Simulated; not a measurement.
# Stack of 1T-MgBr2 under 1T-PtTe2, upper layer turned by 180° in a perpendicular field

What dipole does a perpendicular field induce in the stack of 1T-MgBr2 under 1T-PtTe2, upper layer turned by 180°, and does the gap follow? A positive field points along +c.

Method: plane-wave DFT, PBE-D3(BJ), built-in PAW.

## (1) The starting structure

The cell holds 6 atoms: 2 Br, 1 Mg, 2 Te and 1 Pt. Cell: a = 3.950 Å, b = 3.950 Å, c = 47.375 Å, α = 90.0°, β = 90.0°, γ = 120.0°. Regions: layer 1: 1T-MgBr2, 3 atoms (2 Br and 1 Mg); layer 2: 1T-PtTe2, 3 atoms (2 Te and 1 Pt). Vacuum lies along c.

Coordinates:

```cif
data_structure
_symmetry_space_group_name_H-M 'P 1'
_symmetry_Int_Tables_number 1
_cell_length_a 3.9500
_cell_length_b 3.9500
_cell_length_c 47.3745
_cell_angle_alpha 90.000
_cell_angle_beta 90.000
_cell_angle_gamma 120.000
_cell_volume 640.13
loop_
_atom_site_label
_atom_site_type_symbol
_atom_site_fract_x
_atom_site_fract_y
_atom_site_fract_z
_atom_site_occupancy
Br1 Br 0.66667 0.33333 0.41372 1
Mg2 Mg 0.00000 0.00000 0.43986 1
Br3 Br 0.33333 0.66667 0.46599 1
Te4 Te 0.66667 0.33333 0.53460 1
Pt5 Pt 0.33333 0.66667 0.56044 1
Te6 Te 0.00000 0.00000 0.58628 1
```

## (2) Relaxing the slab

The starting cell is a guess, so the in-plane lattice and the atoms are relaxed first, with the slab cut off from its images along the normal.

input.yaml

```yaml
crystal:
  lattice:
    - [3.95, 0.0, 0.0]
    - [-1.975, 3.4208003449, 0.0]
    - [0.0, 0.0, 47.3745391393]
  atoms:
    - { symbol: Br, position: [0.6666666667, 0.3333333333, 0.4137243413] }
    - { symbol: Mg, position: [0.0, 0.0, 0.439858763] }
    - { symbol: Br, position: [0.3333333333, 0.6666666667, 0.4659931846] }
    - { symbol: Te, position: [0.6666666667, 0.3333333333, 0.5345954351] }
    - { symbol: Pt, position: [0.3333333333, 0.6666666667, 0.5604355469] }
    - { symbol: Te, position: [0.0, 0.0, 0.5862756587] }
  periodic: [true, true, false]
kpoints:
  mp_grid: { grid: [12, 12, 1] }
hamiltonian:
  xc: pbe
  dispersion: d3bj
scf:
  occupations: { method: fermi_dirac, width: 0.05 }
  convergence: { dr2_threshold: 1.0e-09 }
relax:
  f_tol: 0.004
  max_steps: 90
  cell: {}
output:
  write_potential: true
  write_density: true
  volumetric_format: npy
```

The run is started by

```sh
> dft run input.yaml --threads 4 --pin off --max-ram 8192MiB --backend cpu --events-out ev --progress --plain --runs-dir out
```

Numbers of over 12 decimals in the logs are rounded to 6 here.

The log of the run:

```text
Warning: relax.cell: scf.convergence.dr2_threshold = 1e-9 eV is looser than the 1.81645413394e-10 eV advised for a relaxation that steers and ends on the stress (1e-10 eV for each atom of the cell: 6, times the square of relax.cell.stress_2d_tol = 0.05 N/m over 18.2 Å (the atoms' height at the walk's start and 5 Å past either face), 2.751e-2 GPa, over a crystal's default 0.05). What an SCF threshold leaves in a stress goes as its square root, and in the free energy as the threshold itself, and one threshold admits the most on a small cell: [figures from the program's tests cut] Set scf.convergence.dr2_threshold to 1.81645413394e-10 eV or tighter. [rest of the remark cut]
Engine: dft, x86_64-unknown-linux-gnu
Pseudopotentials: kind: paw
Pseudopotential: Br, paw, valence charge 7, recommended cutoff 420 eV (normal), Br.paw
Pseudopotential: Mg, paw, valence charge 10, recommended cutoff 420 eV (normal), Mg.paw
Pseudopotential: Te, paw, valence charge 16, recommended cutoff 420 eV (normal), Te.paw
Pseudopotential: Pt, paw, valence charge 18, recommended cutoff 420 eV (normal), Pt.paw
Functional definition: PBE
  parameter kappa = 0.804
  parameter beta = 0.066725
  exchange = pbe_x(kappa = kappa, mu = beta*pi^2/3)
  correlation = pbe_c(beta = beta)
Crystal: 6 atoms, lattice volume = 640.132 Å³
Basis set: ecut = 420 eV, 12651 PW (Γ), exchange–correlation on 54×54×640 points (8 copies of the dense FFT grid, shifted against one another)
Bands: 45, of which v1, the nominal top of the filled ones, is band 37 counted from 1 (36 counted from 0)
Symmetry: 6 space group operations
Space group: P3m1 (ITA 156), of the structure as read, at distance tolerance 8.6e-5 Å
k-points: 19 of 144 (time reversal used)
Non-local potential: Br, projectors of the file, l = 0: 2, l = 1: 2, l = 2: 2
Non-local potential: Mg, projectors of the file, l = 0: 3, l = 1: 2, l = 2: 1
Non-local potential: Te, projectors of the file, l = 0: 2, l = 1: 2, l = 2: 2, l = 3: 2
Non-local potential: Pt, projectors of the file, l = 0: 3, l = 1: 2, l = 2: 2, l = 3: 1
PAW form: soft (Blöchl's): semilocal exchange-correlation on the pseudo side does not see the compensation charge
PAW one-centre angular grid: Br, 110 points (default); XC on 64 Gauss nodes
PAW one-centre angular grid: Mg, 110 points (default); XC on 64 Gauss nodes
PAW one-centre angular grid: Te, 590 points (default); XC on 64 Gauss nodes
PAW one-centre angular grid: Pt, 590 points (default); XC on 64 Gauss nodes
Initial density: superposition of atomic densities (neutral atoms: chi_scale 0, normalization atom), corrected by the library's trained network
Initial wavefunctions: pseudopotential atomic-orbital guess
Functional: x = pbe(κ = 0.804, μ = 0.219515), c = pbe(β = 0.066725)
SCF iter   1: F=—  HF=-33979.704911 eV  |F-HF|=—  |Δ(HF+E_count)|=         —  Δρ=1.07e-3  dr2=1.76e-2  ethr=1.77e-3  ⟨swp⟩=19.4  Hψ=6496  notcnv=0  defer=13
preconditioner: auto → Resta (q_TF=auto, 1.904 Å⁻¹)  ε∞=1.8  [insulator: Δε(μ)=0.807 eV  Ē_g=10.117 eV  σ=0.050 eV  W_gap=1.00  n_scr=70 (ndim 8)  ℏωp=9.0 eV  f_vac=0.747  D(μ)=0.00/eV (n_scr^D=0)  ε∞_Penn≈1.8  vacuum switching on, ρ_ref=7.4e-3 e/Å³]
SCF iter   2: F=—  HF=-33979.707799 eV  |F-HF|=—  |Δ(HF+E_count)|=   2.89e-3  Δρ=5.66e-4  dr2=1.21e-2  ethr=2.37e-5  ⟨swp⟩=4.2  Hψ=2373  notcnv=0  defer=43
SCF iter   3: F=—  HF=-33979.707847 eV  |F-HF|=—  |Δ(HF+E_count)|=   4.73e-5  Δρ=4.09e-4  dr2=1.20e-2  ethr=1.63e-5  ⟨swp⟩=3.4  Hψ=1476  notcnv=0  defer=43
SCF iter   4: F=—  HF=-33979.706873 eV  |F-HF|=—  |Δ(HF+E_count)|=   9.74e-4  Δρ=1.96e-4  dr2=2.57e-4  ethr=1.62e-5  ⟨swp⟩=2.9  Hψ=1239  notcnv=0  defer=43
SCF iter   5: F=—  HF=-33979.706968 eV  |F-HF|=—  |Δ(HF+E_count)|=   9.49e-5  Δρ=9.34e-5  dr2=8.25e-5  ethr=3.48e-7  ⟨swp⟩=3.8  Hψ=1914  notcnv=0  defer=43
SCF iter   6: F=—  HF=-33979.707007 eV  |F-HF|=—  |Δ(HF+E_count)|=   3.89e-5  Δρ=3.31e-5  dr2=7.21e-6  ethr=1.11e-7  ⟨swp⟩=2.9  Hψ=1291  notcnv=0  defer=43
SCF iter   7: F=—  HF=-33979.707014 eV  |F-HF|=—  |Δ(HF+E_count)|=   7.06e-6  Δρ=1.06e-5  dr2=7.98e-7  ethr=9.74e-9  ⟨swp⟩=3.3  Hψ=1646  notcnv=0  defer=43
SCF iter   8: F=—  HF=-33979.707104 eV  |F-HF|=—  |Δ(HF+E_count)|=   9.00e-5  Δρ=3.63e-6  dr2=7.24e-8  ethr=1.08e-9  ⟨swp⟩=3.1  Hψ=1712  notcnv=0  defer=43
SCF iter   9: F=—  HF=-33979.707104 eV  |F-HF|=—  |Δ(HF+E_count)|=   1.29e-7  Δρ=8.35e-7  dr2=6.17e-9  ethr=9.78e-11  ⟨swp⟩=2.9  Hψ=1628  notcnv=0  defer=43
SCF iter  10: F=-33979.707104 eV  HF=-33979.707104 eV  |F-HF|=1.49e-9  |Δ(HF+E_count)|=   1.05e-8  Δρ=2.88e-7  dr2=6.90e-10  ethr=1.35e-12  ⟨swp⟩=13.4  Hψ=7008  notcnv=0
SCF 1 converged in 10 iterations: F = -33979.707104 eV  dr2 = 6.90e-10
  greatest PAW one-centre occupation: 1.000 electrons in one spin orbital (limit 2), on the Pt atom at site 4 (counted from 0), in its partial waves of l = 0
relax step   1: F+E_penalty+E_count = -33979.70710410 eV  Δ(F+E_penalty+E_count) = +0.000e0 eV  max|allowed force component| = 2.579e0 eV/Å  Δτ_max = 0.0000 Å  P = +9.446 N/m  Ω = 640.132 Å³  fix = [c, alpha, beta]  reactions: c +0.000 N/m  (10 SCF iters, accepted)
Crystal: 6 atoms, lattice volume = 647.552 Å³
Basis set: ecut = 420 eV, 12759 PW (Γ), exchange–correlation on 54×54×640 points (8 copies of the dense FFT grid, shifted against one another)
Initial density: handed on by an earlier stage of this run
Initial wavefunctions: those handed on with the density
iter 1 solved again at ethr=1.36e-4 eV; its pass at ethr=3.10e-3 eV (dr2=1.01e-1 eV) is discarded
SCF iter   1: F=—  HF=-33980.410471 eV  |F-HF|=—  |Δ(HF+E_count)|=         —  Δρ=3.90e-3  dr2=1.06e-1  ethr=1.36e-4  ⟨swp⟩=4.3  Hψ=5892  notcnv=0
preconditioner: auto → Resta (q_TF=auto, 1.901 Å⁻¹)  ε∞=1.9  [insulator: Δε(μ)=0.654 eV  Ē_g=9.633 eV  σ=0.050 eV  W_gap=1.00  n_scr=70 (ndim 8)  ℏωp=9.0 eV  f_vac=0.740  D(μ)=0.00/eV (n_scr^D=0)  ε∞_Penn≈1.9  vacuum switching on, ρ_ref=6.7e-3 e/Å³]
SCF iter   2: F=—  HF=-33980.397392 eV  |F-HF|=—  |Δ(HF+E_count)|=   1.31e-2  Δρ=2.44e-3  dr2=6.46e-2  ethr=1.36e-4  ⟨swp⟩=6.0  Hψ=2087  notcnv=0  defer=4
SCF iter   3: F=—  HF=-33980.403994 eV  |F-HF|=—  |Δ(HF+E_count)|=   6.60e-3  Δρ=1.74e-3  dr2=1.66e-1  ethr=8.73e-5  ⟨swp⟩=3.9  Hψ=1539  notcnv=0  defer=36  recentre
SCF iter   4: F=—  HF=-33980.393885 eV  |F-HF|=—  |Δ(HF+E_count)|=   1.01e-2  Δρ=9.10e-4  dr2=2.56e-2  ethr=8.73e-5  ⟨swp⟩=3.9  Hψ=1253  notcnv=0  defer=36
SCF iter   5: F=—  HF=-33980.392228 eV  |F-HF|=—  |Δ(HF+E_count)|=   1.66e-3  Δρ=3.90e-4  dr2=6.04e-4  ethr=3.45e-5  ⟨swp⟩=1.7  Hψ=1080  notcnv=0  defer=18
[...]
SCF iter  10: F=—  HF=-33980.480968 eV  |F-HF|=—  |Δ(HF+E_count)|=   2.62e-8  Δρ=5.69e-7  dr2=2.48e-9  ethr=2.47e-11  ⟨swp⟩=3.0  Hψ=1697  notcnv=0  defer=14
SCF iter  11: F=—  HF=-33980.480968 eV  |F-HF|=—  |Δ(HF+E_count)|=   2.24e-9  Δρ=3.32e-7  dr2=2.74e-9  ethr=1.35e-12  ⟨swp⟩=12.2  Hψ=6283  notcnv=0
SCF iter  12: F=-33980.480968 eV  HF=-33980.480968 eV  |F-HF|=1.02e-10  |Δ(HF+E_count)|=  1.16e-10  Δρ=1.46e-7  dr2=3.58e-10  ethr=1.35e-12  ⟨swp⟩=8.4  Hψ=5573  notcnv=0
SCF 3 converged in 12 iterations: F = -33980.480968 eV  dr2 = 3.58e-10
relax step   3: F+E_penalty+E_count = -33980.48096847 eV  Δ(F+E_penalty+E_count) = -8.837e-2 eV  max|allowed force component| = 2.055e-1 eV/Å  Δτ_max = 0.1943 Å  P = -0.556 N/m  Ω = 642.558 Å³  energy of the carried Pulay correction = -9.900e-5 eV  fix = [c, alpha, beta]  reactions: c -0.000 N/m  (12 SCF iters, accepted)
[...]
relax step   4: F+E_penalty+E_count = -33980.49919358 eV  Δ(F+E_penalty+E_count) = -1.823e-2 eV  max|allowed force component| = 7.757e-2 eV/Å  Δτ_max = 0.1499 Å  P = -0.408 N/m  Ω = 636.373 Å³  energy of the carried Pulay correction = +1.542e-4 eV  fix = [c, alpha, beta]  reactions: c -0.000 N/m  (12 SCF iters, accepted)
[...]
relax step   5: F+E_penalty+E_count = -33980.50118364 eV  Δ(F+E_penalty+E_count) = -1.990e-3 eV  max|allowed force component| = 1.309e-2 eV/Å  Δτ_max = 0.0283 Å  P = -0.071 N/m  Ω = 633.132 Å³  energy of the carried Pulay correction = +2.879e-4 eV  fix = [c, alpha, beta]  reactions: c -0.000 N/m  (9 SCF iters, accepted)
[...]
relax step   6: F+E_penalty+E_count = -33980.50122702 eV  Δ(F+E_penalty+E_count) = -4.338e-5 eV  max|allowed force component| = 1.005e-2 eV/Å  Δτ_max = 0.0014 Å  P = +0.039 N/m  Ω = 632.477 Å³  energy of the carried Pulay correction = +3.149e-4 eV  fix = [c, alpha, beta]  reactions: c +0.000 N/m  (7 SCF iters, accepted)
[...]
relax step   7: F+E_penalty+E_count = -33980.50122861 eV  Δ(F+E_penalty+E_count) = -1.585e-6 eV  max|allowed force component| = 8.012e-5 eV/Å  Δτ_max = 0.0004 Å  P = +0.002 N/m  Ω = 632.671 Å³  energy of the carried Pulay correction = +3.069e-4 eV  fix = [c, alpha, beta]  reactions: c +0.000 N/m  (7 SCF iters, accepted)
Initial wavefunctions: pseudopotential atomic-orbital guess (no wavefunctions were taken with the density)
iter 1 solved again at ethr=3.94e-6 eV; its pass at ethr=3.10e-3 eV (dr2=2.92e-3 eV) is discarded
SCF iter   1: F=—  HF=-33980.500817 eV  |F-HF|=—  |Δ(HF+E_count)|=         —  Δρ=7.43e-6  dr2=7.49e-8  ethr=3.94e-6  ⟨swp⟩=4.9  Hψ=9154  notcnv=0
eigensolver tolerance schedule: the retry pair's looser diagonalisation over-reported the residual by 38961.78 of it (diagonalisation noise at an unbounded share of the residual, at the tolerance the schedule requests for it); recorded, not acted on — ethr = c·dr2/N_el stays at c = 1.0e-1
SCF iter   2: F=—  HF=-33980.500940 eV  |F-HF|=—  |Δ(HF+E_count)|=   1.23e-4  Δρ=4.33e-6  dr2=5.55e-8  ethr=1.01e-10  ⟨swp⟩=6.8  Hψ=3683  notcnv=0
SCF iter   3: F=—  HF=-33980.500940 eV  |F-HF|=—  |Δ(HF+E_count)|=   2.03e-8  Δρ=2.48e-6  dr2=1.71e-7  ethr=7.50e-11  ⟨swp⟩=3.4  Hψ=1672  notcnv=0  recentre
SCF iter   4: F=—  HF=-33980.500940 eV  |F-HF|=—  |Δ(HF+E_count)|=   4.37e-9  Δρ=1.60e-6  dr2=7.16e-8  ethr=7.50e-11  ⟨swp⟩=2.3  Hψ=1167  notcnv=0
SCF iter   5: F=—  HF=-33980.500940 eV  |F-HF|=—  |Δ(HF+E_count)|=   2.06e-9  Δρ=4.87e-7  dr2=1.75e-9  ethr=7.50e-11  ⟨swp⟩=2.3  Hψ=1144  notcnv=0
SCF iter   6: F=-33980.500940 eV  HF=-33980.500940 eV  |F-HF|=3.06e-10  |Δ(HF+E_count)|=  2.69e-10  Δρ=2.08e-7  dr2=1.19e-10  ethr=1.35e-12  ⟨swp⟩=20.5  Hψ=6999  notcnv=0
SCF 8 converged in 6 iterations: F = -33980.500940 eV  dr2 = 1.19e-10
relax step   8: F+E_penalty+E_count = -33980.50094028 eV  Δ(F+E_penalty+E_count) = +2.883e-4 eV  max|allowed force component| = 8.757e-5 eV/Å  Δτ_max = 0.0000 Å  P = +0.000 N/m  Ω = 632.671 Å³  fix = [c, alpha, beta]  reactions: c +0.000 N/m  stress off target by 1.63e-4 N/m on what of the cell is left free  SCF on the basis re-selected at this cell (its energy is not comparable with the rows above)  (6 SCF iters)
basis re-selected at this cell: Δ(F+E_penalty+E_count) = +2.883e-4 eV, ΔP = -0.001 N/m vs the last step (what re-selecting the basis moved, of the pressure what is left beyond the Pulay correction that the steps carried, after the strain that the cell walked since its last selection, with what the two solves' SCF thresholds leave and, on support functions, any second-order correction that the steps lacked; it is no m [...]
WARN: The output density's exchange-correlation potential varies sharply where the density is thin. Do not read a vacuum level from v_tot or v_xc, or from such a field of the output density. On a cell that repeats whose density bears no net charge and no dipole along the vacuum's axis use v_es (v_loc + v_h of the components); under efield.dipole_correction with no amplitude use v_es + v_field, which holds any externa [...]
SCF converged after 6 iterations
Free energy (F): -33980.500940 eV
Harris-Foulkes:  -33980.500940 eV  (|F-HF|=3.06e-10)
Internal energy: -33980.500648 eV  (E = F + TS)
E sigma→0 (E₀):  -33980.500794 eV
Entropy (-TS):   -0.000292 eV (-0.049 meV/atom)
Fermi energy:    -4.250121 eV
--- Per-component energies (eV) ---
  E_band       = -2233.468042
  E_kinetic    = 1343.978403
  E_local      = -315662.583402  (includes V_loc(G=0)·N_el)
  E_nonlocal   = -185.661157
  E_hartree    = 157065.145256
  E_xc         = -1069.651165
  E_vxc        = -757.342197  (∫ρ·V_xc dr)
  E_paw        = -23565.622362  (= ΣΔE_a)
  E_vpaw       = -1102.151458  (= ΣTr[D̂ρ^β])
  E_aug_tail   = -0.000194  (compensation charges beyond the density's cutoff)
  E_ewald      = 148095.786475
  E_disp       = -1.892501  (pairwise vdW)
  E_smearing   = -0.000292  (= −TS)
  E_closure    = -0.000000  (closes the sum)
  Σ components = -33980.500940   (vs F -33980.500940, Δ=0.00e0)
--- Forces (eV/Å), atoms counted from 1 ---
  atom   1  Br     0.00000000     0.00000000     0.00000702
  atom   2  Mg     0.00000000    -0.00000000    -0.00005275
  atom   3  Br     0.00000000     0.00000000    -0.00000344
  atom   4  Te    -0.00000000    -0.00000000     0.00004551
  atom   5  Pt     0.00000000    -0.00000000    -0.00008458
  atom   6  Te     0.00000000     0.00000000     0.00008743
  max |Σ_I F_I| component: 8.10e-7 eV/Å
--- 2D stress c σ (N/m, compression-positive) ---
        0.000163      -0.000000      -0.000000
       -0.000000       0.000163      -0.000000
       -0.000000      -0.000000       0.000000
  P = ½ c Tr σ = 0.0002 N/m
--- Band table (eV; the first three rows and the last of 19) ---
  k-point 0: bands = [... 33 lower, -6.6463, -5.3397, -4.4905, -4.4905, -2.6497, -2.1517, -2.1517, -1.5617, ... 4 higher]
  k-point 1: bands = [... 33 lower, -6.7705, -5.2261, -4.7631, -4.5516, -2.7341, -2.3869, -2.2809, -1.2986, ... 4 higher]
  k-point 2: bands = [... 33 lower, -7.1192, -5.3057, -4.9876, -4.7831, -3.5853, -2.4931, -1.8690, -0.7851, ... 4 higher]
  k-point 18: bands = [... 33 lower, -7.7759, -7.2322, -6.3008, -6.2931, -3.6448, -3.6289, -1.1488, -0.3545, ... 4 higher]
  the weakly bound empty levels are not read free of the cell's end (no_gap_told)
--- Relaxed structure (7 steps of the walk, 7 accepted, 1 SCFs on fresh bases) ---
  F+E_penalty+E_count = -33980.50094028 eV   max|allowed force component| = 8.757e-5 eV/Å   (the final SCF, on the basis selected at the relaxed cell)
  cell:  # Å, volume = 632.6711 Å³
    - [3.926912, 0, 0]
    - [-1.963456, 3.400806, 0]
    - [0, 0, 47.3745391393]
  atoms:
    - { symbol: Br, position: [0.666667, 0.333333, 0.403829] }
    - { symbol: Mg, position: [-4.285463406636985e-18, 0, 0.435031] }
    - { symbol: Br, position: [0.333333, 0.666667, 0.466123] }
    - { symbol: Te, position: [0.666667, 0.333333, 0.535127] }
    - { symbol: Pt, position: [0.333333, 0.666667, 0.565255] }
    - { symbol: Te, position: [8.20420178189689e-18, 0, 0.595518] }
```

Run time: 3.8 min. Hardware: 4 threads of Intel Xeon at 2.50GHz (Skylake/Cascade Lake), shared host; peak memory 1.3 GiB; 14 min of CPU time.

Step by step:

| step | energy less that of the first step (eV) | largest force component (eV/Å) | volume (Å³) |
| --- | --- | --- | --- |
| 1 | 0.0000 | 2.5791 | 640.13 |
| 2 | -0.6855 | 0.6392 | 647.55 |
| 3 | -0.7739 | 0.2055 | 642.56 |
| 4 | -0.7921 | 0.0776 | 636.37 |
| 5 | -0.7941 | 0.0131 | 633.13 |
| 6 | -0.7941 | 0.0100 | 632.48 |
| 7 | -0.7941 | 0.0001 | 632.67 |
| 8* | -0.7938 | 0.0001 | 632.67 |

Relaxation steps marked * repeat the geometry before them on a plane-wave basis chosen anew for their cell, so energy and pressure can jump there.

Forces are held to the 6 operations that the run works with; a distortion that breaks them can't arise in this run.

| cell as run | before | after | change |
| --- | --- | --- | --- |
| a (Å) | 3.950 | 3.927 | -0.6 % |
| b (Å) | 3.950 | 3.927 | -0.6 % |

The atoms that moved most (Å, along periodic axes as changes of fractional coordinates times the final cell, across vacuum about the mean position):

| atom | dx | dy | dz | length |
| --- | --- | --- | --- | --- |
| Br1 | 0.000 | 0.000 | -0.469 | 0.469 |
| Te6 | 0.000 | 0.000 | 0.438 | 0.438 |
| Mg2 | 0.000 | 0.000 | -0.229 | 0.229 |
| Pt5 | 0.000 | 0.000 | 0.228 | 0.228 |
| Te4 | 0.000 | 0.000 | 0.025 | 0.025 |
| Br3 | 0.000 | 0.000 | 0.006 | 0.006 |

The relaxed structure:

```xyz
6
Lattice="3.9269 0.0000 0.0000 -1.9635 3.4008 0.0000 0.0000 0.0000 47.3745" Properties=species:S:1:pos:R:3
Br    1.9635    1.1336   19.1312
Mg    0.0000    0.0000   20.6094
Br    0.0000    2.2672   22.0824
Te    1.9635    1.1336   25.3514
Pt    0.0000    2.2672   26.7787
Te    0.0000    0.0000   28.2124
```

Numbers from this step:

* energy at zero smearing: -33980.5008 eV

The lattice constant a goes from 3.950 to 3.927 Å.

(Part 1 of 2 ends here.)

[Logs are printed without paths, hosts, clocks, repeated set-up lines and the standing remarks that a program may print on its own settings, such as how far it seeks lower states.]

[Hosts, paths, dates, database ids (printed as entryN), source tags and the programs' standing remarks are cut or masked in the printed files.]

[Maps of the electrostatic potential energy from the program leave out the sawtooth potential of an applied field or a dipole correction, so their vacuum need not be flat; planar profiles and work functions include it.]
